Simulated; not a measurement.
**Offsets and T(E) for GaN/AlN**

Wanted: offsets, T(E) and decay with thickness for GaN/AlN. The lead is GaN zinc blende(001) and the layer set into it AlN zinc blende(001), on a common net of side 3.217 Å (+0.0 % and +3.4 % against typed lattice constants near PBE's). Layer spacings come from each crystal relaxed along the normal on that net, and the joins take bond lengths estimated from both crystals. The first steps treat the bulk crystals alone. A measured valence offset exists (0.60 eV, GaN higher) and is compared at the end.

Method: PBE DFT, plane waves, PAW files, in the first sound run; inputs show where later runs differ.

**1. Set-up**

Symmetry: F-43m, No. 216, cubic system. Conventional cell: a = 4.550 Å, b = 4.550 Å, c = 4.550 Å, α = 90.00°, β = 90.00°, γ = 90.00°. Nearest to Ga lie 4 N at 1.97 Å. Nearest to N lie 4 Ga at 1.97 Å. Farther neighbours and most contacts between anions are not listed.

**2. Relaxing along the normal, strain 0, crystal GaN zinc blende(001)**

The crystal is held to the common net and relaxed along the normal.

input.yaml reads:

```yaml
crystal:
  lattice:
    - [3.2173358544, 0.0, 0.0]
    - [0.0, 3.2173358544, 0.0]
    - [0.0, 0.0, 4.55]
  atoms:
    - { symbol: Ga, position: [0.0, 0.0, 0.0] }
    - { symbol: "N", position: [0.5, 0.0, 0.25] }
    - { symbol: Ga, position: [0.5, 0.5, 0.5] }
    - { symbol: "N", position: [0.0, 0.5, 0.75] }
kpoints:
  mp_grid: { grid: [8, 8, 6] }
scf:
  occupations: { method: fixed }
  max_iter: 120
hamiltonian:
  xc: pbe
output: {}
relax:
  f_tol: 0.01
  max_steps: 40
  cell: { fix: [a, b, angles] }
```

On the command line:

```
> dft run input.yaml --threads 8 --pin off --max-ram 20480MiB --backend cpu --events-out ev --progress --plain --runs-dir out
```

Numbers of over 12 decimals in the logs are rounded to 6 here.

The log of the run:

```text
Engine: dft, aarch64-unknown-linux-gnu
Pseudopotentials: kind: paw
Pseudopotential: Ga, paw, valence charge 13, recommended cutoff 420 eV (normal), Ga.paw
Pseudopotential: N, paw, valence charge 5, recommended cutoff 420 eV (normal), N.paw
Functional definition: PBE
  parameter kappa = 0.804
  parameter beta = 0.066725
  exchange = pbe_x(kappa = kappa, mu = beta*pi^2/3)
  correlation = pbe_c(beta = beta)
Crystal: 4 atoms, lattice volume = 47.098 Å³
Basis set: ecut = 420 eV, 919 PW (Γ), exchange–correlation on 48×48×64 points (8 copies of the dense FFT grid, shifted against one another)
Bands: 22, of which v1, the nominal top of the filled ones, is band 18 counted from 1 (17 counted from 0)
Symmetry: 16 space group operations
Space group: F-43m (ITA 216), of the structure as read, at distance tolerance 3.6e-5 Å
k-points: 60 of 384 (time reversal used)
Non-local potential: Ga, projectors of the file, l = 0: 2, l = 1: 2, l = 2: 3, l = 3: 1
Non-local potential: N, projectors of the file, l = 0: 2, l = 1: 2, l = 2: 1
PAW form: soft (Blöchl's): semilocal exchange-correlation on the pseudo side does not see the compensation charge
PAW one-centre angular grid: Ga, 590 points (default); XC on 64 Gauss nodes
PAW one-centre angular grid: N, 110 points (default); XC on 64 Gauss nodes
Initial density: superposition of atomic densities (neutral atoms: chi_scale 0, normalization atom), corrected by the library's trained network
Initial wavefunctions: pseudopotential atomic-orbital guess
Functional: x = pbe(κ = 0.804, μ = 0.219515), c = pbe(β = 0.066725)
SCF iter   1: F=—  HF=-8335.814822 eV  |F-HF|=—  |Δ(HF+E_count)|=         —  Δρ=6.69e-4  dr2=1.02e-4  ethr=1.77e-3  ⟨swp⟩=4.3  Hψ=4579  notcnv=0  defer=82
preconditioner: auto → none  [insulator: Δε(μ)=1.530 eV  Ē_g=16.314 eV  n_scr=14 (ndim 8)  ℏωp=32.5 eV  f_vac=0.002  ε∞_Penn≈5.0]
SCF iter   2: F=—  HF=-8335.815456 eV  |F-HF|=—  |Δ(HF+E_count)|=   6.34e-4  Δρ=3.67e-4  dr2=2.41e-5  ethr=2.83e-7  ⟨swp⟩=2.9  Hψ=3158  notcnv=0  defer=120
SCF iter   3: F=—  HF=-8335.815568 eV  |F-HF|=—  |Δ(HF+E_count)|=   1.12e-4  Δρ=1.74e-4  dr2=5.35e-6  ethr=6.70e-8  ⟨swp⟩=2.0  Hψ=2293  notcnv=0  defer=48
SCF iter   4: F=—  HF=-8335.815597 eV  |F-HF|=—  |Δ(HF+E_count)|=   2.86e-5  Δρ=5.72e-5  dr2=8.81e-7  ethr=1.49e-8  ⟨swp⟩=2.0  Hψ=2400  notcnv=0  defer=88
iter 5 did not close the SCF: its close was put off for the readings that it lacked (scf_convergence_deferred on its scf_iter line)
SCF iter   5: F=-8335.815598 eV  HF=-8335.815598 eV  |F-HF|=1.49e-8  |Δ(HF+E_count)|=   1.29e-6  Δρ=8.36e-6  dr2=1.61e-8  ethr=2.45e-9  ⟨swp⟩=2.5  Hψ=2338  notcnv=0  defer=100
SCF iter   6: F=-8335.815598 eV  HF=-8335.815598 eV  |F-HF|=1.18e-8  |Δ(HF+E_count)|=   4.76e-8  Δρ=7.02e-6  dr2=1.16e-8  ethr=4.48e-11  ⟨swp⟩=2.0  Hψ=4994  notcnv=0
SCF 1 converged in 6 iterations: F = -8335.815598 eV  dr2 = 1.16e-8
  greatest PAW one-centre occupation: 0.995 electrons in one spin orbital (limit 2), on the Ga atom at site 2 (counted from 0), in its partial waves of l = 2
relax step   1: F+E_penalty+E_count = -8335.81559818 eV  Δ(F+E_penalty+E_count) = +0.000e0 eV  max|allowed force component| = 3.469e-17 eV/Å  Δτ_max = 0.0000 Å  P = -0.171 GPa  Ω = 47.098 Å³  fix = [a, b, alpha, beta, gamma]  reactions: a -0.167, b -0.167 GPa  (6 SCF iters, dr2 threshold 1.00e-7 eV, accepted)
Crystal: 4 atoms, lattice volume = 47.077 Å³
Initial density: handed on by an earlier stage of this run
Initial wavefunctions: those handed on with the density
iter 1 solved again at ethr=1.21e-8 eV; its pass at ethr=3.10e-3 eV (dr2=4.34e-6 eV) is discarded
SCF iter   1: F=—  HF=-8335.815639 eV  |F-HF|=—  |Δ(HF+E_count)|=         —  Δρ=9.59e-5  dr2=4.56e-6  ethr=1.21e-8  ⟨swp⟩=2.1  Hψ=5910  notcnv=0
automatic band count: iteration 1 solves 21 bands in place of 22: the levels show a gap, and the empty bands left out lie too high to hold charge; the band table lists the bands solved (type scf.n_extra_bands for more)
preconditioner: auto → none  [insulator: Δε(μ)=1.537 eV  Ē_g=15.813 eV  n_scr=14 (ndim 8)  ℏωp=32.5 eV  f_vac=0.002  ε∞_Penn≈5.2]
SCF iter   2: F=—  HF=-8335.815681 eV  |F-HF|=—  |Δ(HF+E_count)|=   4.21e-5  Δρ=5.03e-5  dr2=9.43e-7  ethr=1.21e-8  ⟨swp⟩=2.0  Hψ=2337  notcnv=0
SCF iter   3: F=-8335.815681 eV  HF=-8335.815681 eV  |F-HF|=1.03e-8  |Δ(HF+E_count)|=   2.23e-7  Δρ=1.40e-5  dr2=6.13e-8  ethr=2.19e-10  ⟨swp⟩=3.0  Hψ=5296  notcnv=0
SCF 2 converged in 3 iterations: F = -8335.815681 eV  dr2 = 6.13e-8
relax step   2: F+E_penalty+E_count = -8335.81568066 eV  Δ(F+E_penalty+E_count) = -8.248e-5 eV  max|allowed force component| = 8.327e-17 eV/Å  Δτ_max = 0.0000 Å  P = -0.090 GPa  Ω = 47.077 Å³  energy of the carried Pulay correction = +6.659e-5 eV  fix = [a, b, alpha, beta, gamma]  reactions: a -0.106, b -0.106 GPa  (3 SCF iters, dr2 threshold 7.89e-8 eV, accepted)
Crystal: 4 atoms, lattice volume = 47.066 Å³
iter 1 solved again at ethr=3.55e-9 eV; its pass at ethr=3.10e-3 eV (dr2=1.28e-6 eV) is discarded
SCF iter   1: F=—  HF=-8335.815672 eV  |F-HF|=—  |Δ(HF+E_count)|=         —  Δρ=5.18e-5  dr2=1.34e-6  ethr=3.55e-9  ⟨swp⟩=2.1  Hψ=5890  notcnv=0
automatic band count: iteration 1 solves 21 bands in place of 22: the levels show a gap, and the empty bands left out lie too high to hold charge; the band table lists the bands solved (type scf.n_extra_bands for more)
preconditioner: auto → none  [insulator: Δε(μ)=1.537 eV  Ē_g=15.814 eV  n_scr=14 (ndim 8)  ℏωp=32.5 eV  f_vac=0.002  ε∞_Penn≈5.2]
SCF iter   2: F=—  HF=-8335.815715 eV  |F-HF|=—  |Δ(HF+E_count)|=   4.29e-5  Δρ=2.97e-5  dr2=2.92e-7  ethr=3.55e-9  ⟨swp⟩=2.0  Hψ=2336  notcnv=0
SCF iter   3: F=—  HF=-8335.815715 eV  |F-HF|=—  |Δ(HF+E_count)|=   4.58e-8  Δρ=1.09e-5  dr2=3.69e-8  ethr=8.10e-10  ⟨swp⟩=2.0  Hψ=1639  notcnv=0
SCF iter   4: F=-8335.815715 eV  HF=-8335.815715 eV  |F-HF|=2.34e-9  |Δ(HF+E_count)|=   1.37e-8  Δρ=2.97e-6  dr2=2.63e-9  ethr=2.32e-11  ⟨swp⟩=4.0  Hψ=4735  notcnv=0
SCF 3 converged in 4 iterations: F = -8335.815715 eV  dr2 = 2.63e-9
relax step   3: F+E_penalty+E_count = -8335.81571473 eV  Δ(F+E_penalty+E_count) = -3.407e-5 eV  max|allowed force component| = 2.064e-16 eV/Å  Δτ_max = 0.0000 Å  P = -0.051 GPa  Ω = 47.066 Å³  energy of the carried Pulay correction = +9.876e-5 eV  fix = [a, b, alpha, beta, gamma]  reactions: a -0.076, b -0.076 GPa  (4 SCF iters, dr2 threshold 8.37e-9 eV, accepted)
Initial wavefunctions: pseudopotential atomic-orbital guess (no wavefunctions were taken with the density)
iter 1 solved again at ethr=2.18e-8 eV; its pass at ethr=3.10e-3 eV (dr2=7.86e-6 eV) is discarded
SCF iter   1: F=—  HF=-8335.815597 eV  |F-HF|=—  |Δ(HF+E_count)|=         —  Δρ=4.61e-6  dr2=3.34e-9  ethr=2.18e-8  ⟨swp⟩=3.1  Hψ=8564  notcnv=0  defer=117
preconditioner: auto → none  [insulator: Δε(μ)=1.537 eV  Ē_g=16.324 eV  n_scr=14 (ndim 8)  ℏωp=32.5 eV  f_vac=0.002  ε∞_Penn≈5.0]
SCF iter   2: F=—  HF=-8335.815637 eV  |F-HF|=—  |Δ(HF+E_count)|=   4.04e-5  Δρ=2.88e-6  dr2=2.05e-9  ethr=9.29e-12  ⟨swp⟩=2.0  Hψ=2405  notcnv=0  defer=44
SCF iter   3: F=—  HF=-8335.815637 eV  |F-HF|=—  |Δ(HF+E_count)|=  6.38e-10  Δρ=1.54e-6  dr2=3.09e-10  ethr=5.69e-12  ⟨swp⟩=2.0  Hψ=2192  notcnv=0  defer=44
SCF iter   4: F=—  HF=-8335.815637 eV  |F-HF|=—  |Δ(HF+E_count)|=  4.49e-10  Δρ=5.82e-7  dr2=5.84e-11  ethr=1.00e-12  ⟨swp⟩=2.0  Hψ=1704  notcnv=0  defer=44
SCF iter   5: F=-8335.815637 eV  HF=-8335.815637 eV  |F-HF|=1.82e-12  |Δ(HF+E_count)|=  8.55e-11  Δρ=1.49e-7  dr2=3.44e-12  ethr=1.00e-12  ⟨swp⟩=4.0  Hψ=4775  notcnv=0
SCF 4 converged in 5 iterations: F = -8335.815637 eV  dr2 = 3.44e-12
relax step   4: F+E_penalty+E_count = -8335.81563712 eV  Δ(F+E_penalty+E_count) = +7.762e-5 eV  max|allowed force component| = 2.168e-16 eV/Å  Δτ_max = 0.0000 Å  P = -0.054 GPa  Ω = 47.066 Å³  fix = [a, b, alpha, beta, gamma]  reactions: a -0.078, b -0.078 GPa  stress off target by 5.19e-3 GPa on what of the cell is left free  SCF on the basis re-selected at this cell (its energy is not comparable with the rows above)  (5 SCF iters)
basis re-selected at this cell: Δ(F+E_penalty+E_count) = +7.762e-5 eV, ΔP = -0.003 GPa vs the last step (what re-selecting the basis moved, of the pressure what is left beyond the Pulay correction that the steps carried, after the strain that the cell walked since its last selection, with what the two solves' SCF thresholds leave and, on support functions, any second-order correction that the steps lacked; it is no m [...]
SCF converged after 5 iterations
Free energy (F): -8335.815637 eV
Harris-Foulkes:  -8335.815637 eV  (|F-HF|=1.82e-12)
Internal energy: -8335.815637 eV  (E = F + TS)
E sigma→0 (E₀):  -8335.815637 eV
Fermi energy:    9.235664 eV
--- Per-component energies (eV) ---
  E_band       = -24.679014
  E_kinetic    = 491.976764
  E_local      = -3943.398309  (includes V_loc(G=0)·N_el)
  E_nonlocal   = 948.462625
  E_hartree    = 1810.168012
  E_xc         = -256.802062
  E_vxc        = -267.210220  (∫ρ·V_xc dr)
  E_paw        = -4240.642440  (= ΣΔE_a)
  E_vpaw       = -874.845941  (= ΣTr[D̂ρ^β])
  E_aug_tail   = 0.000063  (compensation charges beyond the density's cutoff)
  E_ewald      = -3145.580290
  E_smearing   = -0.000000  (= −TS)
  E_closure    = 0.000000  (closes the sum)
  Σ components = -8335.815637   (vs F -8335.815637, Δ=0.00e0)
--- Forces (eV/Å), atoms counted from 1 ---
  atom   1  Ga    -0.00000000     0.00000000     0.00000000
  atom   2  N      0.00000000    -0.00000000     0.00000000
  atom   3  Ga    -0.00000000     0.00000000    -0.00000000
  atom   4  N      0.00000000    -0.00000000     0.00000000
  max |Σ_I F_I| component: 2.78e-17 eV/Å
--- Stress (GPa, compression-positive) ---
       -0.077782       0.000000       0.000000
        0.000000      -0.077782       0.000000
        0.000000       0.000000      -0.005191
  P = ⅓ Tr σ = -0.0536 GPa (-0.536 kbar)
--- Relaxed structure (3 steps of the walk, 3 accepted, 1 SCFs on fresh bases) ---
  F+E_penalty+E_count = -8335.81563712 eV   max|allowed force component| = 2.168e-16 eV/Å   (the final SCF, on the basis selected at the relaxed cell)
  cell:  # Å, volume = 47.0661 Å³
    - [3.2173358544, 0.0, 0]
    - [0.0, 3.2173358544, 0]
    - [0, 0, 4.546904]
  atoms:
    - { symbol: Ga, position: [0, 0, 0] }
    - { symbol: N, position: [0.500000, 0, 0.250000] }
    - { symbol: Ga, position: [0.500000, 0.500000, 0.500000] }
    - { symbol: N, position: [0, 0.500000, 0.750000] }
```

It took 2.2 s on 8 threads of Arm Neoverse V2, shared host; peak memory 0.45 GiB.

Little changed from the start: no atom moved by 0.005 Å and no cell edge by 0.1 %.

This step gave:

| Property | Result |
| --- | --- |
| free energy | -8335.8156 eV |
| Fermi energy | 9.236 eV |
| pressure | -0.05358 GPa |

**3. Band edges, strain 0, crystal GaN zinc blende(001)**

The band edges of this cell are searched, off the mesh as well.

Edit input.yaml of step 2 so:

```diff
@@ -4,3 +4,3 @@
     - [0.0, 3.2173358544, 0.0]
-    - [0.0, 0.0, 4.55]
+    - [0.0, 0.0, 4.5469038784]
   atoms:
@@ -12,2 +12,3 @@
   mp_grid: { grid: [8, 8, 6] }
+  band_path: { path: [VBM, CBM], npoints: 24 }
 scf:
@@ -17,6 +18,7 @@
   xc: pbe
-output: {}
-relax:
-  f_tol: 0.01
-  max_steps: 40
-  cell: { fix: [a, b, angles] }
+output:
+  eigenvalues: true
+checkpoint:
+  write: GaN.run
+  compress: false
+  write_wavefunctions: false
```

The log of the run:

```text
[...]
Crystal: 4 atoms, lattice volume = 47.066 Å³
Basis set: ecut = 420 eV, 919 PW (Γ)
Bands: 22, of which v1, the nominal top of the filled ones, is band 18 counted from 1 (17 counted from 0)
Symmetry: 16 space group operations
[...]
k-points: 60 of 384 (time reversal used)
[...]
SCF iter   1: F=—  HF=-8335.814897 eV  |F-HF|=—  |Δ(HF+E_count)|=         —  Δρ=6.68e-4  dr2=1.01e-4  ethr=1.77e-3  ⟨swp⟩=4.3  Hψ=4597  notcnv=0  defer=80
[...]
SCF iter   6: F=-8335.815632 eV  HF=-8335.815632 eV  |F-HF|=1.09e-8  |Δ(HF+E_count)|=   4.43e-8  Δρ=6.93e-6  dr2=1.11e-8  ethr=4.52e-11  ⟨swp⟩=3.2  Hψ=5351  notcnv=0
SCF 1 converged in 6 iterations: F = -8335.815632 eV  dr2 = 1.11e-8
[...]
NSCF: frozen V_eff on 40 k-points
[...]
SCF converged after 6 iterations
Free energy (F): -8335.815632 eV
[...]
Internal energy: -8335.815632 eV  (E = F + TS)
E sigma→0 (E₀):  -8335.815632 eV
Fermi energy:    9.235610 eV
[...]
--- Band table (eV; the first three rows and the last of 60) ---
  k-point 0: bands = [... 14 lower, 6.6243, 9.2326, 9.2326, 9.2356, 10.7724, 12.5772, 15.7258, 19.3688]
  k-point 1: bands = [... 14 lower, 6.7715, 8.3666, 9.0168, 9.0168, 11.6702, 12.8278, 15.8114, 18.7615]
  k-point 2: bands = [... 14 lower, 7.1878, 7.1878, 8.4692, 8.4692, 12.9319, 13.4327, 16.0066, 17.5279]
  k-point 59: bands = [... 14 lower, 5.6619, 5.6619, 5.7312, 5.7312, 15.4005, 15.4005, 17.3408, 17.3408]
```

It took 1.8 s on 8 threads; peak memory 0.44 GiB; 12 s of CPU time.

In the SCF lines HF is the Harris–Foulkes energy and dr2 the Hartree energy of the density residual, in eV; the loop may stop once dr2 is under the threshold and the program's other checks hold. Hψ counts applications of the Hamiltonian.

Numbers from this step:

```yaml
gap_on_the_k_mesh: 1.537 eV
gap_on_path: 1.537 eV, by band count; negative where bands overlap
edge_places_on_path: 0, 0 1/A along the path
```

Levels at VBM (eV): -6.01, -2.61, -2.61, 0.00, 0.00, 0.00, 1.54, 3.34, 6.49.

The searched edges give 1.54 eV, as on the mesh.

[end of part 1 of 6]

[Logs are printed without paths, hosts, clocks, repeated set-up lines and the standing remarks that a program may print on its own settings, such as how far it seeks lower states.]

[Hosts, paths, dates, database ids (printed as entryN), source tags and the programs' standing remarks are cut or masked in the printed files.]
